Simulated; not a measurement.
# Simulated STM of Ni(100)-c(2x2)-N, hollow site, part 2 of 3

Wanted: filled- and empty-state images of Ni(100)-c(2x2)-N, hollow site.

Plane-wave DFT, PBE, built-in PAW (the session's first sound run).

So far, work function, upper face (eV): step 2 (relaxation) 5.13.

### 3. Band densities for the images

This step: plane-wave DFT, PBE, built-in PAW; Tersoff-Hamann images.

In the Tersoff-Hamann model the current follows the density of the states between the Fermi level and the bias, at the tip's place. That density is a faint tail, so the mesh is dense, empty bands are added and converged tightly, and narrow windows give the spectrum.

input.yaml

```yaml
crystal:
  lattice:
    - [3.52, 0.0, 0.0]
    - [0.0, 3.52, 0.0]
    - [0.0, 0.0, 23.2057429449]
  atoms:
    - { symbol: Ni, position: [0.0, 0.5, 0.366288639], spin: 0.7 }
    - { symbol: Ni, position: [0.5, 0.0, 0.366288639], spin: 0.7 }
    - { symbol: Ni, position: [0.0, 0.0, 0.4421319336], spin: 0.7 }
    - { symbol: Ni, position: [0.5, 0.5, 0.4421319336], spin: 0.7 }
    - { symbol: Ni, position: [0.0, 0.5, 0.5162981762], spin: 0.7 }
    - { symbol: Ni, position: [0.5, 0.0, 0.5187566907], spin: 0.7 }
    - { symbol: Ni, position: [0.0, 0.0, 0.5979040853], spin: 0.7 }
    - { symbol: Ni, position: [0.5, 0.5, 0.5979040853], spin: 0.7 }
    - { symbol: "N", position: [0.5, 0.0, 0.6184221219] }
magnetization:
  spin_polarized: true
kpoints:
  mp_grid: { grid: [18, 18, 1] }
hamiltonian:
  xc: pbe
scf:
  occupations: { method: fermi_dirac, width: 0.05 }
  convergence: { dr2_threshold: 1.0e-09 }
  n_extra_bands: 20
efield:
  axis: 3
  dipole_correction: true
  ramp_position: 0.97
  ramp_width: 0.06
output:
  band_densities:
    - { e_range: [-0.1, 0] }
    - { e_range: [-0.5, 0] }
    - { e_range: [-1.0, 0] }
    - { e_range: [0, 0.1] }
    - { e_range: [0, 0.5] }
    - { e_range: [0, 1.0] }
    - { e_range: [-2.0, -1.8] }
    - { e_range: [-1.8, -1.6] }
    - { e_range: [-1.6, -1.4] }
    - { e_range: [-1.4, -1.2] }
    - { e_range: [-1.2, -1.0] }
    - { e_range: [-1.0, -0.8] }
    - { e_range: [-0.8, -0.6] }
    - { e_range: [-0.6, -0.4] }
    - { e_range: [-0.4, -0.2] }
    - { e_range: [-0.2, 0.0] }
    - { e_range: [0.0, 0.2] }
    - { e_range: [0.2, 0.4] }
    - { e_range: [0.4, 0.6] }
    - { e_range: [0.6, 0.8] }
    - { e_range: [0.8, 1.0] }
    - { e_range: [1.0, 1.2] }
    - { e_range: [1.2, 1.4] }
    - { e_range: [1.4, 1.6] }
    - { e_range: [1.6, 1.8] }
    - { e_range: [1.8, 2.0] }
  band_residual_tolerance: 0.0001
  dos: { projected: true, e_range: [-5, 4] }
  write_potential: true
  write_density: true
  volumetric_format: npy
```

On the command line:

```
dft run input.yaml --threads 4 --pin off --max-ram 6144MiB --backend cpu --events-out ev --progress --plain --runs-dir out
```

Numbers of over 12 decimals in the logs are rounded to 6 here.

Log:

```text
[...]
Crystal: 9 atoms, lattice volume = 287.528 Å³
Basis set: ecut = 420 eV, 5601 PW (Γ)
Bands: 95, of which v1, the nominal top of the filled ones, is band 75 counted from 1 (74 counted from 0)
Symmetry: 8 space group operations
k-points: 55 of 324
[...]
Starting moments: Σ|m| = 5.6 μB on 8 of 9 sites
[...]
SCF iter   1: F=—  HF=-47092.619887 eV  |F-HF|=—  |Δ(HF+E_count)|=         —  Δρ=4.14e-2 (↑3.24e-2 ↓4.14e-2)  dr2=1.12e1  dr2_m=1.50e0  M=6.708 μB ∫|m|=6.972 μB  β_m=1.00  ethr=3.10e-3  p=0.000 e·Å  D=2.47e-6 V/Å  ΔV_dip=-0.00 eV  dr2_dipole=1.93e-1  V_vac-E_F(+/−)=7.08/7.08 eV  ⟨swp⟩=9.5  Hψ=52886  notcnv=0  defer=382
[...]
SCF iter  19: F=-47099.143463 eV  HF=-47099.143463 eV  |F-HF|=1.03e-9  |Δ(HF+E_count)|=  1.96e-10  Δρ=1.45e-7 (↑3.96e-8 ↓1.45e-7)  dr2=1.44e-10  dr2_m=1.39e-11  M=3.993 μB ∫|m|=4.643 μB  ethr=1.00e-12  p=-0.018 e·Å  D=-1.13e-2 V/Å  ΔV_dip=0.26 eV  dr2_dipole=1.49e-11  V_vac-E_F(+/−)=5.15/4.88 eV  ⟨swp⟩=15.5  Hψ=46084  notcnv=0
SCF 1 converged in 19 iterations: F = -47099.143463 eV  dr2 = 1.44e-10
[...]
SCF converged after 19 iterations
Magnetization: 3.9926 μB (76.4963 up, 72.5037 down)
Absolute magnetization: 4.6865 μB (∫|ρ↑−ρ↓|, with the PAW one-centre terms)
[...]
Per-site moments (μB) at R_I (Å): [(0.779911, 1.026719), (0.768319, 1.026719), (0.684276, 1.015431), (0.684276, 1.015431), (0.693016, 1.015431), (0.604040, 0.954034), (0.0027218, 0.752098), (0.0027218, 0.752098), (0.016739, 0.752098)]
Free energy (F): -47099.143463 eV
[...]
Internal energy: -47099.046714 eV  (E = F + TS)
E sigma→0 (E₀):  -47099.095088 eV
Entropy (-TS):   -0.096749 eV (-10.750 meV/atom)
Fermi energy:    2.412292 eV
Dipole field:    D = -0.011320 V/Å  (p = -0.017987 e·Å, saw-weighted, corrected)
Work function:   Φ+ = 5.1454 eV   Φ− = 4.8826 eV
[...]
--- Band table (eV; the first three rows and the last of 110) ---
  k-point 0 ↑: bands = [... 71 lower, 1.8556, 1.8592, 1.9629, 2.0442, 2.0578, 2.0578, 2.2057, 3.2395, ... 16 higher]
  k-point 1 ↑: bands = [... 71 lower, 1.8213, 1.8418, 1.9272, 2.0044, 2.0442, 2.1300, 2.2004, 3.3319, ... 16 higher]
  k-point 2 ↑: bands = [... 71 lower, 1.7933, 1.8296, 1.8554, 1.9354, 2.0366, 2.0804, 2.3202, 3.5586, ... 16 higher]
  k-point 54 ↓: bands = [... 71 lower, 2.5557, 2.5557, 2.5696, 2.7340, 2.7340, 3.0297, 3.0297, 3.1391, ... 16 higher]
--- Band densities, each state counted as filled ---
  window                                       electrons  max residual (eV)  cut levels
  e_range: [-0.1, 0]                 0.169753 + 1.012346             3.8e-6           0
  e_range: [-0.5, 0]                 1.567901 + 5.824074             3.8e-6           0
  e_range: [-1, 0]                  8.608025 + 10.626543             3.8e-6           0
  e_range: [0, 0.1]                  0.185185 + 1.077160             3.8e-6           0
  e_range: [0, 0.5]                  1.231481 + 4.419753             2.4e-5           0
  e_range: [0, 1]                    2.197531 + 5.691358             4.7e-5           0
  e_range: [-2, -1.8]                1.922840 + 1.799383             2.8e-6           0
  e_range: [-1.8, -1.6]              2.611111 + 1.824074             2.8e-6           0
  e_range: [-1.6, -1.4]              2.111111 + 2.509259             2.8e-6           0
  e_range: [-1.4, -1.2]              2.216049 + 2.435185             2.8e-6           0
  e_range: [-1.2, -1]                2.820988 + 2.154321             2.6e-6           0
  e_range: [-1, -0.8]                2.472222 + 1.987654             3.0e-6           0
  e_range: [-0.8, -0.6]              3.327160 + 1.475309             2.9e-6           0
  e_range: [-0.6, -0.4]              1.787037 + 2.537037             3.0e-6           0
  e_range: [-0.4, -0.2]              0.629630 + 2.725309             3.0e-6           0
  e_range: [-0.2, 0]                 0.391975 + 1.901235             3.8e-6           0
  e_range: [0, 0.2]                  0.358025 + 1.996914             6.3e-6           0
  e_range: [0.2, 0.4]                0.663580 + 1.842593             6.1e-6           0
  e_range: [0.4, 0.6]                0.444444 + 0.830247             4.0e-5           0
  e_range: [0.6, 0.8]                0.401235 + 0.666667             4.7e-5           0
  e_range: [0.8, 1]                  0.330247 + 0.354938             4.3e-5           0
  e_range: [1, 1.2]                  0.185185 + 0.425926             4.0e-5           0
  e_range: [1.2, 1.4]                0.283951 + 0.175926             4.4e-5           0
  e_range: [1.4, 1.6]                0.148148 + 0.225309             1.7e-5           0
  e_range: [1.6, 1.8]                0.320988 + 0.185185             1.3e-5           0
  e_range: [1.8, 2]                  0.172840 + 0.246914             3.0e-5           0
```

It took 2 min on 4 threads of INTEL XEON PLATINUM 8581C at 2.30GHz (Emerald Rapids), shared host; peak memory 3.1 GiB; 6.9 min of CPU time.

In the SCF lines HF is the Harris–Foulkes energy and dr2 the Hartree energy of the density residual, in eV; the loop may stop once dr2 is under the threshold and the program's other checks hold. Hψ counts applications of the Hamiltonian.

Numbers from this step:

- energy at zero smearing: -47099.0951 eV
- total moment: 3.993 μB
- work function, upper face: 5.145 eV
- work function, lower face: 4.883 eV
- dipole along the normal: -0.01799 e·Å
- decay constant at -0.1 V: 1.433 Å⁻¹
- decay constant at -0.5 V: 1.476 Å⁻¹
- decay constant at -1 V: 1.471 Å⁻¹
- decay constant at +0.1 V: 1.436 Å⁻¹
- decay constant at +0.5 V: 1.454 Å⁻¹
- decay constant at +1 V: 1.490 Å⁻¹
- step between the vacuum levels: 0.2627 eV

Tip height over the top atom over a1 and a2. Constant current at the density 3.985e-09 e/Å^3, sample bias +0.1 V, tip polarisation 0.4 along the up spin.

Ten even steps from '0' (4.66 Å) to '9' (5.19 Å):
```
556677889999999998877665
555667888999999988876655
555667788999999988776655
445566778889998887766554
444556677888888877665544
333455667788888776655433
223345566777777766554332
122334556667776665543322
111233455666666655433211
001123345556665554332110
000122344555555544322100
000112344555555544321100
000122344555555544322100
001123345556665554332110
111233455666666655433211
122334556667776665543322
223345566777777766554332
333455667788888776655433
444556677888888877665544
445566778889998887766554
555667788999999988776655
555667888999999988876655
556677889999999998877665
556677889999999998877665
```
Columns: a1 from 0 to 0.958; rows upwards: a2 from 0 to 0.958.

Tip height over the top atom over a1 and a2. Constant current at the density 8.339e-06 e/Å^3, sample bias +0.5 V.

Ten even steps from '_' (2.70 Å) to '@' (3.19 Å):
```
++++******####%%@@@@@@@@@@@@@@@@@@%%####******++
++++++****####%%%%@@@@@@@@@@@@@@%%%%####****++++
++++++++****##%%%%%%@@@@@@@@@@%%%%%%##****++++++
======++++**####%%%%%%@@@@@@%%%%%%####**++++====
========++++**####%%%%%%%%%%%%%%####**++++======
------====++++**########%%########**++++====----
::::----====++++****##########****++++====----::
....::::--====++++**************++++====--::::..
......::::--====++++**********++++====--::::....
____....::----====++++******++++====----::....__
______....::--====++++++++++++++====--::....____
______....::--====++++++++++++++====--::....____
______....::--====++++++++++++++====--::....____
____....::----====++++******++++====----::....__
......::::--====++++**********++++====--::::....
....::::--====++++**************++++====--::::..
::::----====++++****##########****++++====----::
------====++++**########%%########**++++====----
========++++**####%%%%%%%%%%%%%%####**++++======
======++++**####%%%%%%@@@@@@%%%%%%####**++++====
++++++++****##%%%%%%@@@@@@@@@@%%%%%%##****++++++
++++++****####%%%%@@@@@@@@@@@@@@%%%%####****++++
++++******####%%@@@@@@@@@@@@@@@@@@%%####******++
++++******##%%%%@@@@@@@@@@@@@@@@@@%%%%##******++
```
Columns: a1 from 0 to 0.958; rows upwards: a2 from 0 to 0.958.

Tip height over the top atom over a1 and a2. Constant current at the density 1.210e-06 e/Å^3, sample bias -0.1 V, tip polarisation 0.4 along the up spin.

Values in Å, 12 rows by 16 columns, each cell a mean:
```
2.88 2.90 2.97 3.03 3.11 3.16 3.21 3.23 3.23 3.22 3.19 3.15 3.08 3.02 2.94 2.89
2.86 2.88 2.94 3.00 3.07 3.12 3.17 3.19 3.19 3.18 3.15 3.11 3.04 2.99 2.91 2.87
2.84 2.85 2.90 2.95 3.01 3.06 3.10 3.12 3.12 3.11 3.08 3.05 2.99 2.94 2.88 2.85
2.81 2.82 2.86 2.89 2.94 2.97 3.01 3.03 3.03 3.02 3.00 2.96 2.92 2.88 2.84 2.82
2.80 2.80 2.82 2.84 2.87 2.89 2.92 2.93 2.94 2.93 2.91 2.89 2.86 2.84 2.81 2.80
2.79 2.80 2.80 2.82 2.84 2.85 2.87 2.88 2.88 2.88 2.86 2.85 2.83 2.81 2.80 2.79
2.79 2.80 2.81 2.82 2.85 2.87 2.89 2.90 2.90 2.90 2.88 2.86 2.84 2.82 2.80 2.80
2.81 2.81 2.84 2.86 2.90 2.93 2.96 2.98 2.98 2.97 2.95 2.92 2.89 2.86 2.83 2.81
2.82 2.84 2.88 2.92 2.98 3.02 3.05 3.07 3.08 3.07 3.04 3.01 2.95 2.91 2.86 2.83
2.85 2.87 2.92 2.98 3.04 3.09 3.14 3.16 3.16 3.15 3.12 3.08 3.02 2.96 2.90 2.86
2.87 2.89 2.96 3.02 3.09 3.14 3.19 3.21 3.22 3.21 3.17 3.13 3.07 3.00 2.93 2.88
2.88 2.91 2.97 3.04 3.12 3.17 3.21 3.23 3.24 3.23 3.20 3.16 3.09 3.02 2.94 2.90
```
Columns: a1 from 0 to 0.958; rows upwards: a2 from 0 to 0.958.

Tip height over the top atom over a1 and a2. Constant current at the density 3.041e-08 e/Å^3, sample bias -0.5 V, tip polarisation 0.4 along the up spin.

Values in Å, 12 rows by 16 columns, each cell a mean:
```
4.96 4.97 5.01 5.05 5.10 5.13 5.16 5.18 5.18 5.18 5.15 5.13 5.08 5.04 4.99 4.96
4.92 4.94 4.98 5.02 5.07 5.11 5.14 5.15 5.16 5.15 5.13 5.10 5.05 5.01 4.96 4.93
4.87 4.88 4.93 4.97 5.02 5.06 5.09 5.11 5.11 5.10 5.08 5.05 5.00 4.96 4.91 4.88
4.80 4.82 4.86 4.91 4.96 5.00 5.03 5.05 5.05 5.04 5.02 4.99 4.94 4.89 4.84 4.81
4.73 4.75 4.79 4.84 4.90 4.94 4.97 4.99 5.00 4.99 4.96 4.93 4.88 4.83 4.77 4.74
4.69 4.71 4.76 4.80 4.86 4.90 4.94 4.96 4.96 4.96 4.93 4.90 4.84 4.79 4.73 4.70
4.70 4.72 4.77 4.82 4.88 4.92 4.95 4.97 4.97 4.97 4.94 4.91 4.85 4.81 4.75 4.71
4.76 4.78 4.83 4.87 4.93 4.97 5.00 5.02 5.02 5.01 4.99 4.96 4.91 4.86 4.80 4.77
4.83 4.85 4.90 4.94 4.99 5.03 5.06 5.08 5.08 5.07 5.05 5.02 4.97 4.93 4.88 4.85
4.90 4.91 4.96 5.00 5.05 5.08 5.12 5.13 5.14 5.13 5.10 5.08 5.03 4.99 4.94 4.91
4.94 4.96 5.00 5.04 5.09 5.12 5.15 5.17 5.17 5.17 5.14 5.11 5.07 5.03 4.98 4.95
4.96 4.98 5.02 5.06 5.11 5.14 5.17 5.18 5.19 5.18 5.16 5.13 5.09 5.05 5.00 4.97
```
Columns: a1 from 0 to 0.958; rows upwards: a2 from 0 to 0.958.

Density over a1 and a2. Constant height 5 Å over the top atom, sample bias -1 V, tip polarisation 0.4 along the up spin.

Values in units of 1e-8 e/Å³, 12 rows by 16 columns, each cell a mean:
```
5.5 5.6 6.0 6.4 6.9 7.4 7.9 8.1 8.2 8.1 7.7 7.3 6.7 6.3 5.8 5.6
5.2 5.3 5.7 6.0 6.6 7.0 7.4 7.7 7.7 7.6 7.3 6.9 6.4 5.9 5.5 5.3
4.8 4.9 5.2 5.5 6.0 6.4 6.8 7.0 7.1 7.0 6.7 6.3 5.8 5.5 5.1 4.9
4.4 4.5 4.7 5.0 5.5 5.8 6.2 6.3 6.4 6.3 6.0 5.7 5.3 4.9 4.6 4.4
4.0 4.1 4.3 4.6 5.0 5.3 5.6 5.8 5.8 5.8 5.5 5.2 4.8 4.5 4.2 4.1
3.8 3.9 4.1 4.4 4.8 5.1 5.4 5.5 5.6 5.5 5.3 5.0 4.6 4.3 4.0 3.9
3.9 4.0 4.2 4.5 4.9 5.2 5.5 5.6 5.7 5.6 5.4 5.1 4.7 4.4 4.1 4.0
4.2 4.3 4.5 4.8 5.2 5.5 5.9 6.0 6.1 6.0 5.7 5.5 5.0 4.7 4.4 4.2
4.6 4.7 5.0 5.3 5.7 6.1 6.5 6.7 6.7 6.6 6.3 6.0 5.6 5.2 4.8 4.6
5.0 5.1 5.4 5.8 6.3 6.7 7.1 7.4 7.4 7.3 7.0 6.6 6.1 5.7 5.3 5.1
5.4 5.5 5.8 6.2 6.8 7.2 7.7 7.9 8.0 7.9 7.5 7.1 6.6 6.1 5.7 5.5
5.6 5.7 6.0 6.4 7.0 7.5 7.9 8.2 8.3 8.1 7.8 7.4 6.8 6.3 5.9 5.7
```
Columns: a1 from 0 to 0.958; rows upwards: a2 from 0 to 0.958.

Table of local density of states 4 A over the top atom by energy, zero at the Fermi level; values in e/(Å³ eV):

```
energy (eV)  mean over the cell  over N (atom 9)  over Ni (atom 7)
      -1.90              9.0e-7           7.6e-7            9.0e-7
      -1.70              2.1e-6           2.1e-6            2.1e-6
      -1.50              2.1e-6           2.6e-6            2.1e-6
      -1.30              1.5e-6           1.7e-6            1.5e-6
      -1.10              1.1e-6           9.5e-7            1.2e-6
      -0.90              1.3e-6           1.4e-6            1.4e-6
      -0.70              7.8e-7           8.3e-7            8.2e-7
      -0.50              1.3e-6           1.6e-6            1.3e-6
      -0.30              1.3e-6           2.8e-6            1.0e-6
      -0.10              9.8e-7           2.2e-6            7.2e-7
      -0.05              7.6e-7           1.3e-6            6.3e-7
       0.05              9.7e-7           2.0e-6            7.8e-7
       0.10              9.3e-7           1.8e-6            7.9e-7
       0.30              9.5e-7           1.3e-6            9.5e-7
       0.50              6.2e-7           7.7e-7            7.1e-7
       0.70              1.0e-6           8.0e-7            1.2e-6
       0.90              6.8e-7           9.1e-7            6.5e-7
       1.10              8.1e-7           8.1e-7            8.6e-7
       1.30              7.3e-7           7.4e-7            7.7e-7
       1.50              7.1e-7           8.0e-7            7.3e-7
       1.70              1.4e-6           1.0e-6            1.4e-6
       1.90              6.3e-7           9.1e-7            6.3e-7
```

Spin polarisation of the vacuum states at 4 A against energy, zero at the Fermi level:

```
energy (eV)  mean over the cell  over N (atom 9)  over Ni (atom 7)
      -1.90               0.108            0.232            0.0979
      -1.70               0.482            0.454             0.490
      -1.50              -0.251           -0.286            -0.239
      -1.30              0.0258            0.218          -0.00771
      -1.10              0.0809          -0.0988            0.0900
      -0.90              -0.308           -0.426            -0.247
      -0.70             -0.0821            0.170           -0.0859
      -0.50             -0.0516           0.0812           -0.0895
      -0.30               0.205            0.267             0.134
      -0.10              -0.144           -0.106            -0.189
      -0.05              -0.343           -0.365            -0.352
       0.05              -0.753           -0.712            -0.761
       0.10              -0.704           -0.640            -0.722
       0.30              0.0212            0.123            0.0151
       0.50             -0.0797            0.198            -0.272
       0.70              0.0815           -0.217             0.112
       0.90              -0.115           -0.391            8.8e-4
       1.10              -0.488           -0.393            -0.400
       1.30               0.415            0.319             0.393
       1.50              -0.332           -0.325            -0.303
       1.70               0.408            0.184             0.442
       1.90              -0.407           -0.175            -0.516
```

States from 0 to 0.1 eV. Planar mean of the window's density against height over the top atom:

```
height over the top atom (Å)  planar mean of the window's density (e/Å³)
                        1.50                                      1.4e-4
                        1.75                                      6.7e-5
                        2.00                                      3.2e-5
                        2.25                                      1.6e-5
                        2.50                                      7.5e-6
                        2.75                                      3.6e-6
                        3.00                                      1.8e-6
                        3.25                                      8.5e-7
                        3.50                                      4.1e-7
                        3.75                                      2.0e-7
                        4.00                                      9.7e-8
                        4.25                                      4.7e-8
                        4.50                                      2.3e-8
                        4.75                                      1.1e-8
                        5.00                                      5.7e-9
                        5.25                                      2.8e-9
                        5.50                                      1.4e-9
                        5.75                                     7.2e-10
                        6.00                                     3.6e-10
                        6.25                                     1.8e-10
                        6.50                                     9.3e-11
                        6.75                                     4.7e-11
                        7.00                                     2.4e-11
```

Projected DOS per atom over height of the atomic layer and energy from the Fermi level. Layers: Ni2 Ni2 Ni2 Ni2 N from below.

Ten even steps from '_' (0.08 states/eV) to '@' (4.10 states/eV), each cell a mean:
```
__________
__________
__________
__________
__________
__________
__________
________..
......::..
====--....
**--++::..
%%####==__
@@++****__
##++++##__
**====**__
++**++++__
--==----__
--++++==__
::==--::__
..--::..__
__..______
______..::
```
Columns: height of the atomic layer (Å) from 8.5 to 14.4 (not evenly spaced); rows upwards: energy from the Fermi level (eV) from -4.97 to 3.92.

Site moment by atom:

```
atom  site moment (μB)
 Ni1             0.780
 Ni2             0.768
 Ni3             0.684
 Ni4             0.684
 Ni5             0.693
 Ni6             0.604
 Ni7             0.003
 Ni8             0.003
  N9             0.017
```

Spin density in the ca plane at fractional y = 0.000, with atoms of Ni and N within 0.2 Å of it.

Ten even steps from '0' (0.0 e/Å³) to '9' (2.2 e/Å³), each cell a mean:
```
00000000000440000000000000000000000000000000
00000000000000000000000000000000000000000000
00000000000000000000000000000000000000000000
00000035100000003300000000000000000000000000
00000059200000016610000000000000000000000000
00000011000000001100000000000000000000000000
00000000000000000000000000000000000000000000
00000000000110000000000000000000000000000000
00000000000681000000000000000000000000000000
```
Columns run along c (16.0 Å, from fractional 0.26 to 0.95 of the cell), rows up along a (3.5 Å). Atoms in or near the plane, at fractional coordinates: Ni at (0.37, 0.50), Ni at (0.44, 0.00), Ni at (0.52, 0.50), Ni at (0.60, 0.00), N at (0.62, 0.50).

Band density in the ca plane at fractional y = 0.000, with atoms of Ni and N within 0.2 Å of it.

Ten steps, logarithmic in the rise over the least value, from '0' (0.00 Å⁻³) to '9' (0.45 Å⁻³), each cell a mean:
```
00000000014784100001466300000000000000000000
00000111001442000000121100000000000000000000
00001245200110023320001110000000000000000000
00012478620000158841012331000000000000000000
00012589730000169951023442000000000000000000
00001367410000145531012221000000000000000000
00001122101221011110000000000000000000000000
00000000003663100000344200000000000000000000
00000000014895100001477410000000000000000000
```
Columns run along c (16.0 Å, from fractional 0.26 to 0.95 of the cell), rows up along a (3.5 Å). Atoms in or near the plane, at fractional coordinates: Ni at (0.37, 0.50), Ni at (0.44, 0.00), Ni at (0.52, 0.50), Ni at (0.60, 0.00), N at (0.62, 0.50).

[end of part 2 of 3]

[Logs are printed without paths, hosts, clocks, repeated set-up lines and the standing remarks that a program may print on its own settings, such as how far it seeks lower states.]

[Hosts, paths, dates, database ids (printed as entryN), source tags and the programs' standing remarks are cut or masked in the printed files.]
